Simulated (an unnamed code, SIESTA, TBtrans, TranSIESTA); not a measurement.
# Green-function transport: Cu(111) with the stacking steps - + -, part 2 of 4

Which level of theory is enough for the transmission of Cu(111) with the stacking steps - + -? The current runs along the third cell vector; the first and last atoms are layers of the leads.

SIESTA 5.4.2, TranSIESTA 5.4.2, TBtrans 5.4.2 and the unnamed code; PBE, numerical atomic orbitals (DZP), PseudoDojo norm-conserving files converted to PSML; other levels are named step by step (the session's first sound run).

So far. Step 2 (One principal layer of the lead): SIESTA lists orbital radii in bohr. The longest on the lead's atoms, 6.29 bohr, is 3.33 Å, so two such orbitals overlap up to 6.66 Å; the nearest atoms of layers two apart are 8.54 Å apart. The projectors of the pseudopotentials let the Hamiltonian reach a little farther than the overlap. Step 3 (Self-consistent junction, 0 V, case PBE, DZP): The open region is not held to a fixed charge; it ends 0.0020 electron under neutrality, which is small.

In doubt: a PseudoDojo file used here is known to give poor structures and forces (step 4), which bears on pressures, cells, forces and phonons.

## Step 4: T(E) at 0 V, case PBE, DZP

This step: PBE, numerical atomic orbitals (DZP), PseudoDojo norm-conserving files converted to PSML; open system by non-equilibrium Green functions (TBtrans 5.4.2).

T(E) comes from the Green function of the saved Hamiltonian with both leads attached, energy by energy.

The input, TBT.fdf:

```
TS.Voltage 0 eV
%block TBT.k
  20 0 0 0.0
  0 20 0 0.0
  0 0 1 0.0
%endblock TBT.k
%block TBT.Contour.line
  from -1.02 eV to 1.02 eV
  delta 0.04 eV
  method mid-rule
%endblock TBT.Contour.line
TBT.T.Bulk true
TBT.DOS.Gf true
TBT.T.Eig 0
TBT.Elecs.Eta 0.0001 eV
%include DEV.fdf
```

Started as:

```bash
> OMP_NUM_THREADS=1 mpirun -n 4 tbtrans TBT.fdf > dzp.tbt0.out
```

Numbers of over 12 decimals in the logs are rounded to 6 here.

What it wrote:

```text
[set-up: chosen lines alone; mixer, timer, moment and ruler lines and repeats of a warning are left out throughout]
                           *  WELCOME TO TBtrans  *
reinit: Reading from file TBT.fdf
reinit: System Label: DEV
tbt: Number of transport k-points = 202
tbt: Electronic temperature (reference)             =  300.0000 K
tbt: No applied bias
tbt:           >> Electrodes <<
tbt: >> Left
tbt:   Chemical shift                               =    0.000000 eV
tbt:   Electronic temperature                       =  300.000000 K
tbt:   Electrode self-energy imaginary Eta          =  0.1000E-03 eV
tbt: >> Right
tbt:   Chemical shift                               =    0.000000 eV
tbt:   Electronic temperature                       =  300.000000 K
tbt:   Electrode self-energy imaginary Eta          =  0.1000E-03 eV
ts:              >> TBtrans contour <<
 Left principal cell is perfect!
 Right principal cell is perfect!
Region (10): [A]-device
  [ 4 -- 13 ]
  [ 1 -- 3 ]
  [ 4 -- 6 ]
  [ 14 -- 16 ]
  [ 11 -- 13 ]
Region (5): [TRI] device region
tbt: Estimated file size of DEV.TBT.nc: 12.076 MB
[...]
Currents (ensure entire Fermi function window):
Left -> Right, V [V] / I [A]:  0.00000     V /  0.00000     A
Left -> Right, V [V] / P [W]:  0.00000     V /  0.00000     W
```

Hardware: 4 MPI ranks of Arm Neoverse V2, shared host.

This step gave:

| Property | Result |
| --- | --- |
| transmission at the Fermi level | 0.7765 |
| open channels of the lead | 0.8022 |
| conductance | 0.7737 G₀ |
| conductance per area | 1.04e15 S/m² |

One spin. Transmission against energy, zero at the Fermi level:

| energy (eV) | transmission |
| --- | --- |
| -1.000 | 0.552 |
| -0.960 | 0.551 |
| -0.880 | 0.586 |
| -0.840 | 0.631 |
| -0.800 | 0.658 |
| -0.720 | 0.657 |
| -0.680 | 0.658 |
| -0.640 | 0.659 |
| -0.560 | 0.658 |
| -0.520 | 0.657 |
| -0.440 | 0.658 |
| -0.400 | 0.659 |
| -0.360 | 0.660 |
| -0.280 | 0.668 |
| -0.240 | 0.719 |
| -0.200 | 0.734 |
| -0.120 | 0.762 |
| -0.080 | 0.765 |
| -0.040 | 0.769 |
| 0.000 | 0.776 |
| 0.040 | 0.778 |
| 0.080 | 0.775 |
| 0.120 | 0.773 |
| 0.200 | 0.761 |
| 0.240 | 0.762 |
| 0.280 | 0.764 |
| 0.360 | 0.766 |
| 0.400 | 0.768 |
| 0.440 | 0.772 |
| 0.520 | 0.787 |
| 0.560 | 0.791 |
| 0.600 | 0.848 |
| 0.640 | 0.833 |
| 0.680 | 0.840 |
| 0.720 | 0.843 |
| 0.800 | 0.844 |
| 0.840 | 0.844 |
| 0.880 | 0.844 |
| 0.960 | 0.829 |
| 1.000 | 0.829 |

At the mean Fermi level; k in fractions of b1, b2. Transmission by k, the first 40 of 202 rows:

```csv
k1,k2,weight,t
-0.45,1.74e-17,0.005,0.9924
-0.4,3.68e-18,0.005,0.9996
-0.35,-1.00e-17,0.005,0.9999
-0.3,1.25e-17,0.005,0.9999
-0.25,1.56e-17,0.005,0.9999
-0.2,1.84e-18,0.005,0.9999
-0.15,6.27e-18,0.005,0.9996
-0.1,9.21e-19,0.005,0.9941
-0.05,4.61e-19,0.005,3.19e-11
0,0,0.0025,5.03e-12
0.5,-3.11e-17,0.0025,1.38e-4
-0.45,0.05,0.005,0.9472
-0.4,0.05,0.005,0.9997
-0.35,0.05,0.005,0.9999
-0.3,0.05,0.005,0.9998
-0.25,0.05,0.005,0.9999
-0.2,0.05,0.005,0.9999
-0.15,0.05,0.005,0.9998
-0.1,0.05,0.005,0.9992
-0.05,0.05,0.005,8.89e-8
0,0.05,0.005,3.19e-11
0.05,0.05,0.005,3.19e-11
0.1,0.05,0.005,8.87e-8
0.15,0.05,0.005,0.9992
0.2,0.05,0.005,0.9998
0.25,0.05,0.005,0.9999
0.3,0.05,0.005,0.9999
0.35,0.05,0.005,0.9999
0.4,0.05,0.005,0.9999
0.45,0.05,0.005,0.9997
0.5,0.05,0.005,0.9496
-0.45,0.1,0.005,0.004231
-0.4,0.1,0.005,0.9481
-0.35,0.1,0.005,0.9999
-0.3,0.1,0.005,0.9998
-0.25,0.1,0.005,0.9996
-0.2,0.1,0.005,0.9998
-0.15,0.1,0.005,0.9999
-0.1,0.1,0.005,0.9997
-0.05,0.1,0.005,0.9992
```

Mulliken DOS an atom, one spin over height of the atomic layer and energy from the Fermi level.

Ten even steps from '_' (0.107 states/eV) to '@' (0.305 states/eV), each cell a mean:
```
____________________
....................
....................
::::::----::::::::::
====++====++======--
....................
____________________
____________________
____________________
......____..........
......::::..........
..::--****--::::::::
::--==++++==--::::::
++++**++++**++++++==
--::::____::::------
....________........
....................
..::::::::::..::::::
::::::....::::::::::
====++####++====----
%%%%@@@@@@@@%%%%@@%%
::::::....::::::--::
```
Columns: height of the atomic layer (Å) from 7.36 to 26.3; rows upwards: energy from the Fermi level (eV) from -1 to 1.

One spin. Open channels of the lead against energy, zero at the Fermi level:

```csv
energy (eV),open channels of the lead
-1.000,0.617
-0.920,0.652
-0.800,0.682
-0.720,0.712
-0.600,0.712
-0.520,0.697
-0.440,0.727
-0.320,0.757
-0.240,0.802
-0.160,0.802
-0.040,0.802
0.000,0.802
0.040,0.802
0.160,0.787
0.240,0.787
0.320,0.787
0.440,0.817
0.520,0.817
0.600,0.877
0.720,0.847
0.800,0.847
0.920,0.847
1.000,0.832
```

One spin; device region. Density of states, device against energy, zero at the Fermi level; read off at these points:

```
energy (eV)  density of states, device (states/eV)
     -1.000                                   1.45
     -0.960                                   1.52
     -0.880                                   3.81
     -0.840                                   2.56
     -0.800                                   2.30
     -0.720                                   1.59
     -0.680                                   1.49
     -0.640                                   1.43
     -0.560                                   1.73
     -0.520                                   1.29
     -0.440                                   1.29
     -0.400                                   1.27
     -0.360                                   1.24
     -0.280                                   2.11
     -0.240                                   2.40
     -0.200                                   1.99
     -0.120                                   1.75
     -0.080                                   1.73
     -0.040                                   1.78
      0.000                                   1.58
      0.040                                   1.46
      0.080                                   1.36
      0.120                                   1.35
      0.200                                   1.20
      0.240                                   1.17
      0.280                                   1.15
      0.360                                   1.12
      0.400                                   1.11
      0.440                                   1.28
      0.520                                   1.33
      0.560                                   1.31
      0.600                                   2.51
      0.640                                   1.83
      0.680                                   1.61
      0.720                                   1.50
      0.800                                   1.36
      0.840                                   1.32
      0.880                                   1.29
      0.960                                   1.20
      1.000                                   1.18
```

The conductance is 0.774 G0. By hand: With G0 = 2e²/h = 77.48 µS, G = 0.774 × 77.48 µS = 59.9 µS, a resistance of 16.7 kΩ a cell. Per area that is a resistance of 9.6e-4 Ω µm², or 0.0339 fΩ m² once the contact resistance of the lead's 0.8022 channels (thermal mean) is taken off.

## Step 5: The same cell by plane waves

This step: PBE, plane waves with PAW; transmission by layers (unnamed code).

Plane waves have no basis tied to the atoms, so this run checks the orbital bases from outside. It uses PAW potentials and a periodic cell whose end atoms stand for the leads. Level: PBE, plane waves with PAW; transmission by layers.

The input, input.yaml:

```yaml
crystal:
  lattice:
    - [2.5738686835, 0.0, 0.0]
    - [1.2869343418, 2.2290356659, 0.0]
    - [0.0, 0.0, 33.6248796776]
  atoms:
    - { symbol: Cu, position: [0.0, 0.0, 0.03125] }
    - { symbol: Cu, position: [0.333333333, 0.333333333, 0.09375] }
    - { symbol: Cu, position: [0.666666667, 0.666666667, 0.15625] }
    - { symbol: Cu, position: [0.0, 0.0, 0.21875] }
    - { symbol: Cu, position: [0.333333333, 0.333333333, 0.28125] }
    - { symbol: Cu, position: [0.666666667, 0.666666667, 0.34375] }
    - { symbol: Cu, position: [0.333333333, 0.333333333, 0.40625] }
    - { symbol: Cu, position: [0.666666667, 0.666666667, 0.46875] }
    - { symbol: Cu, position: [0.333333333, 0.333333333, 0.53125] }
    - { symbol: Cu, position: [0.666666667, 0.666666667, 0.59375] }
    - { symbol: Cu, position: [0.0, 0.0, 0.65625] }
    - { symbol: Cu, position: [0.333333333, 0.333333333, 0.71875] }
    - { symbol: Cu, position: [0.666666667, 0.666666667, 0.78125] }
    - { symbol: Cu, position: [0.0, 0.0, 0.84375] }
    - { symbol: Cu, position: [0.333333333, 0.333333333, 0.90625] }
    - { symbol: Cu, position: [0.666666667, 0.666666667, 0.96875] }
kpoints:
  mp_grid: { grid: [10, 10, 1] }
hamiltonian:
  xc: pbe
scf:
  occupations: { method: fermi_dirac, width: 0.05 }
output:
  transmission: { leads: [[0, 3]], e_range: [-1.0, 1.0], de: 0.04, kmesh: [20, 20] }
  write_potential: true
  write_density: true
  volumetric_format: npy
```

Started as:

```bash
> dft run input.yaml --threads 4 --pin off --max-ram 7168MiB --backend cpu --events-out ev --progress --plain --runs-dir out
```

What it wrote:

```text
Engine: dft, aarch64-unknown-linux-gnu
Pseudopotentials: kind: paw
Pseudopotential: Cu, paw, valence charge 19, recommended cutoff 420 eV (normal), Cu.paw
Functional definition: PBE
  parameter kappa = 0.804
  parameter beta = 0.066725
  exchange = pbe_x(kappa = kappa, mu = beta*pi^2/3)
  correlation = pbe_c(beta = beta)
Crystal: 16 atoms, lattice volume = 192.914 Å³
Basis set: ecut = 420 eV, 3875 PW (Γ)
Bands: 183, of which v1, the nominal top of the filled ones, is band 152 counted from 1 (151 counted from 0)
Symmetry: 12 space group operations
Space group: P-3m1 (ITA 164), of the structure as read, at distance tolerance 5.8e-5 Å
k-points: 14 of 100
Non-local potential: Cu, projectors of the file, l = 0: 3, l = 1: 2, l = 2: 3, l = 3: 1
PAW form: soft (Blöchl's): semilocal exchange-correlation on the pseudo side does not see the compensation charge
PAW one-centre angular grid: Cu, 590 points (default); XC on 64 Gauss nodes
Initial density: superposition of atomic densities (neutral atoms: chi_scale 0, normalization atom), corrected by the library's trained network
Initial wavefunctions: pseudopotential atomic-orbital guess
Functional: x = pbe(κ = 0.804, μ = 0.219515), c = pbe(β = 0.066725)
SCF iter   1: F=—  HF=-106002.708439 eV  |F-HF|=—  |Δ(HF+E_count)|=         —  Δρ=2.03e-3  dr2=1.25e-1  ethr=1.77e-3  ⟨swp⟩=4.9  Hψ=7786  notcnv=0  defer=154
preconditioner: auto → Kerker (q_TF=auto, 2.943 Å⁻¹)  [metal: Δε(μ)=0.067 eV  Ē_g=10.466 eV  σ=0.050 eV  W_gap=0.31  n_scr=84 (ndim 8)  ℏωp=35.5 eV  f_vac=0.000  D(μ)=4.26/eV (n_scr^D=20)]
SCF iter   2: F=—  HF=-106002.708948 eV  |F-HF|=—  |Δ(HF+E_count)|=   5.09e-4  Δρ=9.36e-4  dr2=5.18e-2  ethr=4.11e-5  ⟨swp⟩=1.4  Hψ=2974  notcnv=0  defer=238
SCF iter   3: F=—  HF=-106002.708886 eV  |F-HF|=—  |Δ(HF+E_count)|=   6.24e-5  Δρ=6.92e-4  dr2=1.51e-2  ethr=1.70e-5  ⟨swp⟩=1.0  Hψ=2267  notcnv=0  defer=238
SCF iter   4: F=—  HF=-106002.708727 eV  |F-HF|=—  |Δ(HF+E_count)|=   1.59e-4  Δρ=1.77e-4  dr2=4.55e-4  ethr=4.97e-6  ⟨swp⟩=1.0  Hψ=2267  notcnv=0  defer=238
SCF iter   5: F=—  HF=-106002.708746 eV  |F-HF|=—  |Δ(HF+E_count)|=   1.85e-5  Δρ=5.76e-5  dr2=1.27e-4  ethr=1.50e-7  ⟨swp⟩=1.2  Hψ=2493  notcnv=0  defer=238
SCF iter   6: F=—  HF=-106002.708715 eV  |F-HF|=—  |Δ(HF+E_count)|=   3.07e-5  Δρ=1.85e-5  dr2=6.78e-6  ethr=4.18e-8  ⟨swp⟩=1.1  Hψ=2272  notcnv=0  defer=238
SCF iter   7: F=—  HF=-106002.708483 eV  |F-HF|=—  |Δ(HF+E_count)|=   2.32e-4  Δρ=1.37e-5  dr2=2.69e-6  ethr=2.23e-9  ⟨swp⟩=1.9  Hψ=3100  notcnv=0  defer=238
SCF iter   8: F=—  HF=-106002.708483 eV  |F-HF|=—  |Δ(HF+E_count)|=   4.47e-8  Δρ=7.15e-6  dr2=6.16e-7  ethr=8.84e-10  ⟨swp⟩=1.6  Hψ=2381  notcnv=0  defer=238
SCF iter   9: F=-106002.708483 eV  HF=-106002.708483 eV  |F-HF|=1.49e-8  |Δ(HF+E_count)|=   9.94e-9  Δρ=1.22e-6  dr2=1.61e-8  ethr=3.29e-11  ⟨swp⟩=7.5  Hψ=9513  notcnv=0
SCF 1 converged in 9 iterations: F = -106002.708483 eV  dr2 = 1.61e-8
  greatest PAW one-centre occupation: 1.000 electrons in one spin orbital (limit 2), on the Cu atom at site 7 (counted from 0), in its partial waves of l = 0
transmission: 194 of 1936 steps passed
transmission: 388 of 1936 steps passed
[...]
transmission: 1936 of 1936 steps passed
SCF converged after 9 iterations
Free energy (F): -106002.708483 eV
Harris-Foulkes:  -106002.708483 eV  (|F-HF|=1.49e-8)
Internal energy: -106002.670322 eV  (E = F + TS)
E sigma→0 (E₀):  -106002.689403 eV
Entropy (-TS):   -0.038161 eV (-2.385 meV/atom)
Fermi energy:    16.305336 eV
--- Per-component energies (eV) ---
  E_band       = -5865.028324
  E_kinetic    = 4795.212236
  E_local      = -65417.468621  (includes V_loc(G=0)·N_el)
  E_nonlocal   = 6241.195408
  E_hartree    = 28799.449495
  E_xc         = -1430.439210
  E_vxc        = -1845.774570  (∫ρ·V_xc dr)
  E_paw        = -26610.130593  (= ΣΔE_a)
  E_vpaw       = -7237.097117  (= ΣTr[D̂ρ^β])
  E_aug_tail   = 0.003960  (compensation charges beyond the density's cutoff)
  E_ewald      = -52380.492996
  E_smearing   = -0.038161  (= −TS)
  E_closure    = -0.000000  (closes the sum)
  Σ components = -106002.708483   (vs F -106002.708483, Δ=0.00e0)
--- Band table (eV; the first three rows and the last of 14) ---
  k-point 0: bands = [... 148 lower, 14.6048, 14.6106, 14.6106, 14.6808, 14.6808, 14.7082, 14.7082, 14.7136, ... 27 higher]
  k-point 1: bands = [... 148 lower, 14.5705, 14.6154, 14.6595, 14.6764, 14.7265, 14.7440, 14.7951, 15.0576, ... 27 higher]
  k-point 2: bands = [... 148 lower, 14.6445, 14.7292, 14.7397, 14.7715, 14.8816, 15.0359, 15.3587, 15.8862, ... 27 higher]
  k-point 13: bands = [... 148 lower, 18.1871, 18.6610, 18.6687, 19.3550, 19.3616, 20.1087, 20.1463, 20.4735, ... 27 higher]
--- Transmission ---
  basis      : 55 plane waves across, 44 finite elements along
  points     : 44, standing for a mesh of 20 x 20
  energies   : 51 from -1.000000 to 1.000000 eV about the Fermi level, 0.040000 eV apart; the leads are filled to 0.000000 eV, and channels, transmission and decay are at 0.000000 eV
  crystal 0  : Cu3, at the sites [0, 3], period 6.3047 Å, over 29.42 Å; its Hamiltonian steps by up to 13.6 meV
    offset         : up to 0.0000 Å between an atom of the period and one for which it stands
    channels       : 8.025000e-1 a spin
    conductance    : none, the energies end too early or step too widely for 300 K: set another output.transmission.e_range or a lower de, or, where they end at an eighth of basis.ecutwfc, a higher one
    slowest decay  : 0.0567 /Å at (0.1000, 0.0500)
  junction   : crystal 0 to crystal 0, -1.40 to 25.92 Å
    transmission   : 7.760291e-1 a spin
    conductance    : none, the energies end too early or step too widely for 300 K: set another output.transmission.e_range or a lower de, or, where they end at an eighth of basis.ecutwfc, a higher one
```

Wall time 45 s (4 threads); peak memory 1.1 GiB; 2.8 min of CPU time.

This step gave:

```
free energy                     : -106002.7085 eV
transmission at the Fermi level : 0.7760
```

One spin. Transmission against energy, zero at the Fermi level:

| energy (eV) | transmission |
| --- | --- |
| -1.000 | 0.552 |
| -0.920 | 0.552 |
| -0.880 | 0.557 |
| -0.800 | 0.637 |
| -0.720 | 0.656 |
| -0.640 | 0.658 |
| -0.600 | 0.659 |
| -0.520 | 0.658 |
| -0.440 | 0.658 |
| -0.360 | 0.660 |
| -0.320 | 0.662 |
| -0.240 | 0.721 |
| -0.160 | 0.749 |
| -0.120 | 0.763 |
| -0.040 | 0.773 |
| 0.000 | 0.776 |
| 0.040 | 0.778 |
| 0.120 | 0.772 |
| 0.160 | 0.760 |
| 0.240 | 0.763 |
| 0.320 | 0.766 |
| 0.360 | 0.767 |
| 0.440 | 0.776 |
| 0.520 | 0.818 |
| 0.600 | 0.863 |
| 0.640 | 0.841 |
| 0.720 | 0.845 |
| 0.800 | 0.845 |
| 0.880 | 0.845 |
| 0.920 | 0.830 |
| 1.000 | 0.800 |

One spin. The open channels of the lead by energy, zero at the Fermi level:

| energy (eV) | open channels of the lead |
| --- | --- |
| -1.000 | 0.618 |
| -0.960 | 0.623 |
| -0.880 | 0.652 |
| -0.840 | 0.682 |
| -0.800 | 0.682 |
| -0.720 | 0.713 |
| -0.680 | 0.713 |
| -0.640 | 0.713 |
| -0.560 | 0.698 |
| -0.520 | 0.698 |
| -0.440 | 0.728 |
| -0.400 | 0.728 |
| -0.360 | 0.757 |
| -0.280 | 0.802 |
| -0.240 | 0.802 |
| -0.200 | 0.802 |
| -0.120 | 0.802 |
| -0.080 | 0.802 |
| -0.040 | 0.802 |
| 0.000 | 0.802 |
| 0.040 | 0.802 |
| 0.080 | 0.802 |
| 0.120 | 0.802 |
| 0.200 | 0.787 |
| 0.240 | 0.787 |
| 0.280 | 0.787 |
| 0.360 | 0.787 |
| 0.400 | 0.818 |
| 0.440 | 0.818 |
| 0.520 | 0.877 |
| 0.560 | 0.877 |
| 0.640 | 0.848 |
| 0.680 | 0.848 |
| 0.720 | 0.848 |
| 0.800 | 0.848 |
| 0.840 | 0.848 |
| 0.880 | 0.848 |
| 0.960 | 0.833 |
| 1.000 | 0.802 |

The transmission at the Fermi level is 0.776.

The transmission at the Fermi level comes to 0.776.

(Part 2 of 4 ends here.)

[Logs are printed without paths, hosts, clocks, repeated set-up lines and the standing remarks that a program may print on its own settings, such as how far it seeks lower states.]

[Hosts, paths, dates, database ids (printed as entryN), source tags and the programs' standing remarks are cut or masked in the printed files.]

[The hand estimate by Mott's formula is printed only where it lies within 25 % of the full integral.]
